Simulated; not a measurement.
# Phonon-limited resistivity of AgSnW in the AlB2 type

Wanted: the electron–phonon coupling λ, α²F(ω) and the phonon-limited resistivity of AgSnW in the AlB2 type, on meshes from cheap to dear.

Calculated with an electronic-structure code; DFT PBE, scalar-relativistic, plane waves, PAW; PAW set soft_1.

Most raw output is cut from this account.

The structure was built from a prototype and need not be the compound's stable phase.

## Step 1: Starting point

The structure is hexagonal, space group P-6m2 (No. 187). The conventional cell has a = 4.038 Å, b = 4.038 Å, c = 4.240 Å, α = 90.00°, β = 90.00°, γ = 120.00°. Nearest to W lie 6 Sn at 3.15 Å and 6 Ag at 3.15 Å. Sn has 3 Ag at 2.33 Å and 6 W at 3.15 Å nearest. Nearest to Ag lie 3 Sn at 2.33 Å and 6 W at 3.15 Å. Farther neighbours are not listed.

## Step 2: Rough relaxation

The start is far from rest, so a relaxation with loose thresholds does the first part.

input.yaml reads:

```yaml
crystal:
  lattice:
    - [4.03823, 0.0, 0.0]
    - [-2.01912, 3.49721, 0.0]
    - [0.0, 0.0, 4.24015]
  atoms:
    - { symbol: W, position: [0.0, 0.0, 0.0] }
    - { symbol: Sn, position: [0.33333333, 0.66666667, 0.5] }
    - { symbol: Ag, position: [0.66666667, 0.33333333, 0.5] }
kpoints:
  mp_grid: { grid: [6, 6, 6] }
hamiltonian:
  xc: pbe
  pseudopotentials: { kind: paw, paw: { folder: soft_1 } }
scf:
  occupations: { method: gaussian, width: 0.1 }
output:
  forces: true
  stress: true
  eigenvalues: true
relax:
  adjacent_minimum: "off"
  f_tol: 0.05
  max_steps: 80
  cell: { stress_tol: 0.5 }
```

Started as:

```
$ dft run input.yaml --threads 4 --pin off --max-ram 12288MiB --backend cpu --events-out ev --progress --plain --runs-dir out
```

The job ended after 22 s (4 threads of Arm Neoverse V1, shared host; peak memory 0.42 GiB; 79 s of CPU time).

The steps of the relaxation:

| step | energy less that of the first step (eV) | largest force component (eV/Å) | pressure (GPa) | volume (Å³) |
| --- | --- | --- | --- | --- |
| 1 | 0.0000 | 0.0000 | 12.03 | 59.88 |
| 2 | -0.9873 | 0.0000 | 1.37 | 61.82 |
| 3 | -1.5025 | 0.0000 | 0.18 | 60.55 |
| 4 | -1.9579 | 0.0000 | -0.22 | 59.04 |
| 5 | -2.3647 | 0.0000 | 0.27 | 57.32 |
| 6 | -2.8218 | 0.0000 | 0.40 | 55.94 |
| 7 | -3.1894 | 0.0000 | 3.48 | 53.95 |
| 8 | -3.3178 | 0.0000 | 5.09 | 53.25 |
| 9 | -3.3149 | 0.0000 | -5.34 | 56.92 |
| 10 | -3.3492 | 0.0000 | 1.53 | 54.32 |
| 11 | -3.3521 | 0.0000 | 0.02 | 54.83 |
| 12* | -3.3692 | 0.0000 | 0.59 | 54.83 |
| 13 | -3.3700 | 0.0000 | 0.06 | 55.04 |
| 14* | -3.3701 | 0.0000 | 0.06 | 55.04 |

Relaxation steps marked * repeat the geometry before them on a plane-wave basis chosen anew for their cell, so energy and pressure can jump there. Relaxation step 9 was tried and not accepted.

Forces are held to the 12 operations that the run works with; a distortion that breaks them can't arise in this run.

| cell as run | before | after | change |
| --- | --- | --- | --- |
| a (Å) | 4.038 | 4.718 | +16.8 % |
| b (Å) | 4.038 | 4.718 | +16.8 % |
| c (Å) | 4.240 | 2.856 | -32.7 % |
| volume (Å³/atom) | 19.96 | 18.35 | -8.1 % |

Final coordinates:

```xyz
3
Lattice="4.7175 0.0000 0.0000 -2.3588 4.0855 0.0000 0.0000 0.0000 2.8557" Properties=species:S:1:pos:R:3 pbc="T T T"
W     0.0000    0.0000    0.0000
Sn    0.0000    2.7237    1.4278
Ag    2.3588    1.3618    1.4278
```

Numbers from this step:

* pressure: 0.05829 GPa
* volume per atom: 18.35 Å³/atom
* metallic on mesh: yes
* gap on the k-mesh: 0 eV

The largest force is now zero by symmetry and the largest stress component 0.083 GPa.

## Step 3: Relaxation

The structure is brought to rest under this functional.

input.yaml, the sections that differ from step 2:

```yaml
crystal:
  lattice:
    - [4.7175297827, 3.3724e-06, 0.0]
    - [-2.3587678119, 4.0854989487, 0.0]
    - [0.0, 0.0, 2.8556848109]
  atoms:
    - { symbol: W, position: [0.0, 0.0, 0.0] }
    - { symbol: Sn, position: [0.3333333333, 0.6666666667, 0.5] }
    - { symbol: Ag, position: [0.6666666667, 0.3333333333, 0.5] }
kpoints:
  mp_grid: { grid: [9, 9, 10] }
relax:
  adjacent_minimum: "off"
  f_tol: 0.005
  max_steps: 80
  cell: { stress_tol: 0.05 }
# hamiltonian, scf, output: as in step 2
```

Wall time 15 s (4 threads); peak memory 0.48 GiB.

Little changed from the start: no atom moved by 0.005 Å and no cell edge by 0.1 %.

This step gave:

- pressure: 3.70e-4 GPa

The largest force is now zero by symmetry and the largest stress component 1.0e-3 GPa.

## Step 4: Relaxing tightly for phonons

No force is left; the cell is relaxed once more with another smearing and tight thresholds.

input.yaml, the sections that differ from step 3:

```yaml
crystal:
  lattice:
    - [4.717201119, 3.3721e-06, 0.0]
    - [-2.3586034799, 4.0852143177, 0.0]
    - [0.0, 0.0, 2.857377483]
  atoms:
    - { symbol: W, position: [0.0, 0.0, 0.0] }
    - { symbol: Sn, position: [0.3333333333, 0.6666666667, 0.5] }
    - { symbol: Ag, position: [0.6666666667, 0.3333333333, 0.5] }
kpoints:
  mp_grid: { grid: [6, 6, 10] }
scf:
  occupations: { method: methfessel_paxton, width: 0.2 }
relax:
  adjacent_minimum: "off"
  f_tol: 0.001
  max_steps: 60
  cell: { stress_tol: 0.01 }
# hamiltonian, output: as in step 3
```

It took 11 s on 4 threads; peak memory 0.45 GiB; 42 s of CPU time.

Relaxation path:

| step | energy less that of the first step (eV) | largest force component (eV/Å) | pressure (GPa) | volume (Å³) |
| --- | --- | --- | --- | --- |
| 1 | 0.0000 | 0.0000 | -0.01 | 55.06 |
| 2 | 0.0000 | 0.0000 | 0.11 | 55.04 |
| 3 | -0.0001 | 0.0000 | -0.05 | 55.09 |
| 4 | -0.0001 | 0.0000 | 0.04 | 55.05 |
| 5 | -0.0001 | 0.0000 | 0.00 | 55.07 |
| 6 | -0.0001 | 0.0000 | 0.00 | 55.07 |

The log counts 1 steps on a newly chosen plane-wave basis, not all of them marked here; energy and pressure can jump at such steps.

| conventional cell, symmetrised | before | after | change |
| --- | --- | --- | --- |
| a (Å) | 4.717 | 4.720 | +0.1 % |
| b (Å) | 4.717 | 4.720 | +0.1 % |
| c (Å) | 2.857 | 2.854 | -0.1 % |
| volume (Å³/atom) | 18.35 | 18.36 | +0.0 % |

Final coordinates:

```cif
data_structure
_symmetry_space_group_name_H-M 'P 1'
_symmetry_Int_Tables_number 1
_cell_length_a 4.7203
_cell_length_b 4.7203
_cell_length_c 2.8539
_cell_angle_alpha 90.000
_cell_angle_beta 90.000
_cell_angle_gamma 120.000
_cell_volume 55.07
loop_
_atom_site_label
_atom_site_type_symbol
_atom_site_fract_x
_atom_site_fract_y
_atom_site_fract_z
_atom_site_occupancy
W1 W 0.00000 0.00000 0.00000 1
Sn2 Sn 0.33333 0.66667 0.50000 1
Ag3 Ag 0.66667 0.33333 0.50000 1
```

Numbers from this step:

```
pressure        : 4.04e-5 GPa
volume per atom : 18.36 Å³/atom
```

The largest force is now zero by symmetry and the largest stress component 9.7e-5 GPa, small enough for phonons.

## Step 5: Lattice stability: q 2×2×2, k 4×4×6

Before any scattering is computed, the phonons show whether the structure is a minimum.

input.yaml reads:

```yaml
crystal:
  lattice:
    - [4.720258458, 3.3743e-06, 0.0]
    - [-2.3601321512, 4.0878620499, 0.0]
    - [0.0, 0.0, 2.8539006638]
  atoms:
    - { symbol: W, position: [0.0, 0.0, 0.0] }
    - { symbol: Sn, position: [0.3333333333, 0.6666666667, 0.5] }
    - { symbol: Ag, position: [0.6666666667, 0.3333333333, 0.5] }
kpoints:
  mp_grid: { grid: [4, 4, 6] }
hamiltonian:
  xc: pbe
  pseudopotentials: { kind: paw, paw: { folder: soft_1 } }
scf:
  occupations: { method: methfessel_paxton, width: 0.2 }
output:
  eigenvalues: true
phonons:
  method: dfpt
  qmesh: [2, 2, 2]
  temperatures: { t_max: 1000, t_step: 50 }
  qpath:
    path:
      - [[0.0, 0.0, 0.0], [0.5, 0.0, 0.0], [0.33333333, 0.33333333, 0.0], [0.0, 0.0, 0.0], [0.0, 0.0, 0.5], [0.5, 0.0, 0.5], [0.33333333, 0.33333333, 0.5], [0.0, 0.0, 0.5]]
      - [[0.5, 0.0, 0.5], [0.5, 0.0, 0.0]]
      - [[0.33333333, 0.33333333, 0.5], [0.33333333, 0.33333333, 0.0]]
    npoints: 10
```

Elapsed: 51 s, on 4 threads; peak memory 0.57 GiB.

This step gave:

```yaml
share_of_imaginary_modes_in_the_plain_interpolation_between_solved_wavevectors: 0.0526
highest_frequency_solved_or_plainly_interpolated: 212 cm⁻¹
```

Solved on the 2×2×2 mesh alone; all other wavevectors are interpolated. Phonon branches along the path, in cm⁻¹:

| point | branch 1 | branch 2 | branch 3 | branch 4 | branch 5 | branch 6 | branch 7 | branch 8 | branch 9 |
| --- | --- | --- | --- | --- | --- | --- | --- | --- | --- |
| Γ | 0 | 0 | 0 | 42 | 89 | 106 | 106 | 178 | 178 |
| halfway | 24 | 30 | 45 | 76 | 85 | 91 | 98 | 174 | 184 |
| M | 32 | 42 | 63 | 71 | 75 | 82 | 122 | 164 | 190 |
| halfway | 36 | 48 | 63 | 65 | 74 | 79 | 132 | 160 | 189 |
| K | 40 | 55 | 58 | 64 | 71 | 75 | 147 | 151 | 189 |
| halfway | 28 | 33 | 46 | 80 | 84 | 87 | 101 | 173 | 185 |
| Γ | 0 | 0 | 0 | 42 | 89 | 106 | 106 | 178 | 178 |
| halfway | 21 | 50 | 50 | 109 | 109 | 116 | 154 | 172 | 172 |
| A | -50 | 66 | 66 | 114 | 114 | 152 | 167 | 167 | 212 |
| halfway | -60 | 57 | 81 | 90 | 93 | 152 | 162 | 172 | 211 |
| L | -54 | 17 | 46 | 57 | 104 | 152 | 159 | 176 | 210 |
| halfway | -52 | 6 | 43 | 47 | 112 | 148 | 152 | 181 | 210 |
| H | -51 | -12 | 29 | 41 | 128 | 131 | 152 | 185 | 210 |
| halfway | -60 | 53 | 72 | 82 | 99 | 152 | 158 | 175 | 210 |
| A | -50 | 66 | 66 | 114 | 114 | 152 | 167 | 167 | 212 |
| jump to L | -54 | 17 | 46 | 57 | 104 | 152 | 159 | 176 | 210 |
| halfway | 28 | 45 | 58 | 64 | 112 | 117 | 153 | 161 | 183 |
| M | 32 | 42 | 63 | 71 | 75 | 82 | 122 | 164 | 190 |
| jump to H | -51 | -12 | 29 | 41 | 128 | 131 | 152 | 185 | 210 |
| halfway | 26 | 36 | 53 | 57 | 117 | 136 | 141 | 154 | 187 |
| K | 40 | 55 | 58 | 64 | 71 | 75 | 147 | 151 | 189 |

Lowest modes at the softest wavevector of the mesh. Modes at q = (0.500, 0.000, 0.500), with each element's share of the kinetic energy (negative means imaginary):

| mode | frequency (cm⁻¹) | W % | Sn % | Ag % |
| --- | --- | --- | --- | --- |
| 1 | -53.6 | 91 | 2 | 7 |
| 2 | 17.0 | 98 | 2 | 0 |
| 3 | 46.0 | 0 | 51 | 49 |
| 4 | 56.9 | 100 | 0 | 0 |
| 5 | 103.5 | 1 | 48 | 51 |
| 6 | 152.3 | 0 | 0 | 100 |

Displacements in mode 1 (-53.6 cm⁻¹), the largest set to 1, in the home cell:
```
W1  0.00 0.00 1.00
Sn2 0.15 0.08 0.00
Ag3 0.32 0.18 0.00
```

Displacements in mode 4 (56.9 cm⁻¹), the largest set to 1, in the home cell:
```
W1  -0.58  1.00  0.00
Sn2  0.00  0.00  0.00
Ag3  0.00  0.00  0.00
```

Among the solved wavevectors the lowest mode, translations apart, is -53.6 cm⁻¹, imaginary.

## Step 6: Phonons: q 3×3×2, k 6×6×8

An imaginary mode on so few k-points may come from the sampling, so the phonons are repeated with another q and k mesh.

input.yaml: that of step 5 with these lines changed.

```diff
@@ -10,3 +10,3 @@
 kpoints:
-  mp_grid: { grid: [4, 4, 6] }
+  mp_grid: { grid: [6, 6, 8] }
 hamiltonian:
@@ -20,3 +20,3 @@
   method: dfpt
-  qmesh: [2, 2, 2]
+  qmesh: [3, 3, 2]
   temperatures: { t_max: 1000, t_step: 50 }
```

Wall time 3.8 min (4 threads); peak memory 1 GiB; 15 min of CPU time.

Numbers from this step:

* zero point energy: 0.06140 eV/cell
* share of imaginary modes in the plain interpolation between solved wavevectors: 0
* highest frequency, solved or plainly interpolated: 211.1 cm⁻¹
* Debye temperature (second moment): 225 K

Solved on the 3×3×2 mesh alone; all other wavevectors are interpolated. Phonon branches along the path, in cm⁻¹:

| point | branch 1 | branch 2 | branch 3 | branch 4 | branch 5 | branch 6 | branch 7 | branch 8 | branch 9 |
| --- | --- | --- | --- | --- | --- | --- | --- | --- | --- |
| Γ | 0 | 0 | 0 | 39 | 86 | 112 | 112 | 183 | 183 |
| halfway | 17 | 29 | 46 | 74 | 82 | 90 | 98 | 177 | 187 |
| M | 18 | 29 | 61 | 71 | 74 | 74 | 122 | 164 | 191 |
| halfway | 33 | 34 | 58 | 61 | 72 | 75 | 132 | 161 | 190 |
| K | 36 | 40 | 54 | 65 | 65 | 72 | 148 | 151 | 189 |
| halfway | 24 | 32 | 48 | 76 | 80 | 84 | 102 | 175 | 188 |
| Γ | 0 | 0 | 0 | 39 | 86 | 112 | 112 | 183 | 183 |
| halfway | 46 | 46 | 62 | 109 | 109 | 115 | 153 | 175 | 175 |
| A | 67 | 67 | 71 | 103 | 103 | 150 | 167 | 167 | 211 |
| halfway | 44 | 56 | 98 | 104 | 118 | 153 | 163 | 172 | 209 |
| L | 43 | 44 | 106 | 107 | 130 | 154 | 159 | 176 | 208 |
| halfway | 31 | 53 | 111 | 114 | 128 | 148 | 154 | 181 | 208 |
| H | 24 | 56 | 120 | 122 | 126 | 134 | 154 | 184 | 208 |
| halfway | 41 | 54 | 102 | 106 | 120 | 153 | 159 | 175 | 209 |
| A | 67 | 67 | 71 | 103 | 103 | 150 | 167 | 167 | 211 |
| jump to L | 43 | 44 | 106 | 107 | 130 | 154 | 159 | 176 | 208 |
| halfway | 47 | 55 | 82 | 95 | 118 | 122 | 152 | 161 | 184 |
| M | 18 | 29 | 61 | 71 | 74 | 74 | 122 | 164 | 191 |
| jump to H | 24 | 56 | 120 | 122 | 126 | 134 | 154 | 184 | 208 |
| halfway | 33 | 62 | 86 | 97 | 118 | 140 | 144 | 152 | 186 |
| K | 36 | 40 | 54 | 65 | 65 | 72 | 148 | 151 | 189 |

Lowest modes at the softest wavevector of the mesh. Modes at q = (-0.333, 0.000, 0.000), with each element's share of the kinetic energy:

| mode | frequency (cm⁻¹) | W % | Sn % | Ag % |
| --- | --- | --- | --- | --- |
| 1 | 19.4 | 59 | 15 | 26 |
| 2 | 30.2 | 12 | 82 | 6 |
| 3 | 53.1 | 38 | 12 | 50 |
| 4 | 78.9 | 50 | 6 | 44 |
| 5 | 79.5 | 84 | 2 | 14 |
| 6 | 80.2 | 36 | 38 | 27 |

Displacements in mode 1 (19.4 cm⁻¹), the largest set to 1, in the home cell (x, y, z of the real part, then of the imaginary part):
```
W1  -0.39  0.67  0.00  0.43 -0.74  0.00
Sn2  0.22 -0.39  0.00  0.28 -0.48  0.00
Ag3  0.45 -0.78  0.00  0.23 -0.40  0.00
```

Displacements in mode 4 (78.9 cm⁻¹), the largest set to 1, in the home cell (x, y, z of the real part, then of the imaginary part):
```
W1   0.00  0.00  0.10  0.00  0.00  0.81
Sn2  0.00  0.00 -0.26  0.00  0.00 -0.21
Ag3  0.00  0.00 -0.99  0.00  0.00  0.14
```

Among the solved wavevectors the lowest mode, translations apart, is 19.4 cm⁻¹, so these are real on this k mesh. This mesh lacks the wavevector at which the coarser one was unstable.

## Step 7: Electron–phonon run: q 3×3×2, k 6×6×8, scattering 8×8×12

Phonons, couplings and the Boltzmann equation in one run.

input.yaml: that of step 6 with these lines changed.

```diff
@@ -28 +28,5 @@
     npoints: 10
+  electrical_resistivity:
+    mesh: [8, 8, 12]
+    temperatures: [20.0, 50.0, 77.0, 100.0, 150.0, 200.0, 300.0, 400.0, 600.0, 800.0]
+  superconductivity: { mesh: [8, 8, 12] }
```

Wall time 5.6 min (4 threads); peak memory 1 GiB; 22 min of CPU time.

Numbers from this step:

| Item | Value |
| --- | --- |
| resistivity at 300 K | 67.61 μΩ cm, mean of the axes |
| coupling constant λ | 0.8084 |
| density of states at the Fermi level | 1.168 states/eV a spin and cell |
| log mean phonon energy ħω_log | 6.78 meV |
| transport coupling constant λ_tr | 1.018, 1.018, 0.7759 (xx, yy, zz) |
| Drude plasma energy | 3.527, 3.527, 4.781 eV (xx, yy, zz) |
| resistivity times mean free path | 18, 18, 8.771 × 10⁻¹⁶ Ω m² (xx, yy, zz) |
| second-moment phonon energy ħω₂ | 9.214 meV |

Resistivity, by row:

| T (K) | ρ_xx (μΩ cm) | ρ_yy | ρ_zz | ρ by Ziman's lowest order, mean | ρ by relaxation times, mean | within 2 % of the coarser mesh |
| --- | --- | --- | --- | --- | --- | --- |
| 20 | 1.689 | 1.689 | 0.5805 | 1.998 | 1.329 | no |
| 50 | 10.26 | 10.26 | 4.521 | 10.02 | 8.189 | no |
| 77 | 18.79 | 18.79 | 8.445 | 17.82 | 15.13 | no |
| 100 | 25.88 | 25.88 | 11.69 | 24.32 | 20.9 | no |
| 150 | 40.7 | 40.7 | 18.5 | 38.02 | 32.98 | no |
| 200 | 54.93 | 54.93 | 25.12 | 51.27 | 44.62 | no |
| 300 | 82.33 | 82.33 | 38.17 | 76.97 | 67.15 | no |
| 400 | 108.9 | 108.9 | 51.35 | 102.1 | 89.25 | no |
| 600 | 161.4 | 161.4 | 78.99 | 152.6 | 133.6 | no |
| 800 | 213.4 | 213.4 | 108.8 | 203.8 | 178.4 | no |

By its own test the run is not converged in the mesh. λ = 0.808 and 67.6 μΩ cm at 300 K. The run's own test puts 33 % between its two finest meshes on the component of the resistivity at 300 K that moves most, so it is not converged. By the run's own test λ moves by 25 % between its two finest scattering meshes. A coarser mesh gave an imaginary mode at a wavevector that this mesh lacks.

## Step 8: Coupling and resistivity: scattering mesh 12×12×20

The next rung changes the scattering mesh, which samples the Fermi surface.

input.yaml: that of step 7 with these lines changed.

```diff
@@ -29,4 +29,4 @@
   electrical_resistivity:
-    mesh: [8, 8, 12]
+    mesh: [12, 12, 20]
     temperatures: [20.0, 50.0, 77.0, 100.0, 150.0, 200.0, 300.0, 400.0, 600.0, 800.0]
-  superconductivity: { mesh: [8, 8, 12] }
+  superconductivity: { mesh: [12, 12, 20] }
```

Elapsed: 6.5 min, on 4 threads; peak memory 1.3 GiB; 25 min of CPU time.

Numbers from this step:

```
resistivity at 300 K                 : 68.51 μΩ cm, mean of the axes
coupling constant λ                  : 0.7926
density of states at the Fermi level : 1.182 states/eV a spin and cell
log mean phonon energy ħω_log        : 6.803 meV
transport coupling constant λ_tr     : 1.079, 1.079, 0.6968 (xx, yy, zz)
Drude plasma energy                  : 3.464, 3.464, 4.664 eV (xx, yy, zz)
resistivity times mean free path     : 18.08, 18.08, 8.908 × 10⁻¹⁶ Ω m² (xx, yy, zz)
second-moment phonon energy ħω₂      : 9.213 meV
```

The Eliashberg function α²F has structure finer than the step of the table below, so its rows give means over 1 meV, whole bins alone (the curve runs from 0.102 to 26.1 meV). Peaks (meV: height): α²F 4.8: 0.331, 6.9: 0.379, 9.5: 0.284, 12.8: 0.552, 15.6: 0.244, 23.4: 0.105; α²F tr 4.8: 0.408, 6.9: 0.391, 9.5: 0.341, 12.8: 0.645, 23.4: 0.173.

The Eliashberg function α²F by phonon energy; means over each step:

| phonon energy (meV) | α²F | α²F tr |
| --- | --- | --- |
| 1 | 0.00174 | 0.00166 |
| 2 | 0.0198 | 0.0358 |
| 3 | 0.114 | 0.174 |
| 4 | 0.181 | 0.222 |
| 5 | 0.292 | 0.331 |
| 6 | 0.240 | 0.251 |
| 7 | 0.307 | 0.324 |
| 8 | 0.0863 | 0.101 |
| 9 | 0.141 | 0.182 |
| 10 | 0.249 | 0.317 |
| 11 | 0.191 | 0.253 |
| 12 | 0.228 | 0.295 |
| 13 | 0.388 | 0.429 |
| 14 | 0.136 | 0.133 |
| 15 | 0.125 | 0.121 |
| 16 | 0.121 | 0.0890 |
| 17 | 0.0180 | 0.0204 |
| 18 | 0.0166 | 0.0166 |
| 19 | 0.0298 | 0.0304 |
| 20 | 0.0622 | 0.0796 |
| 21 | 0.0625 | 0.0903 |
| 22 | 0.0551 | 0.0623 |
| 23 | 0.0784 | 0.106 |
| 24 | 0.0175 | 0.0269 |
| 25 | 0.00981 | 0.0121 |

By its own test the run is not converged in the mesh. λ = 0.793 and 68.5 μΩ cm at 300 K, against 0.808 and 67.6 in the run with q 3×3×2, k 6×6×8, scattering 8×8×12 (-2.0 % and +1.3 %). The run's own test puts 13 % between its two finest meshes on the component of the resistivity at 300 K that moves most, more than that change. By the run's own test λ moves by 21 % between its two finest scattering meshes. A coarser mesh gave an imaginary mode at a wavevector that this mesh lacks.

[end of part 1 of 2]

[Logs are printed without paths, hosts, clocks, repeated set-up lines and the standing remarks that a program may print on its own settings, such as how far it seeks lower states.]

[Hosts, paths, dates, database ids (printed as entryN), source tags and the programs' standing remarks are cut or masked in the printed files.]
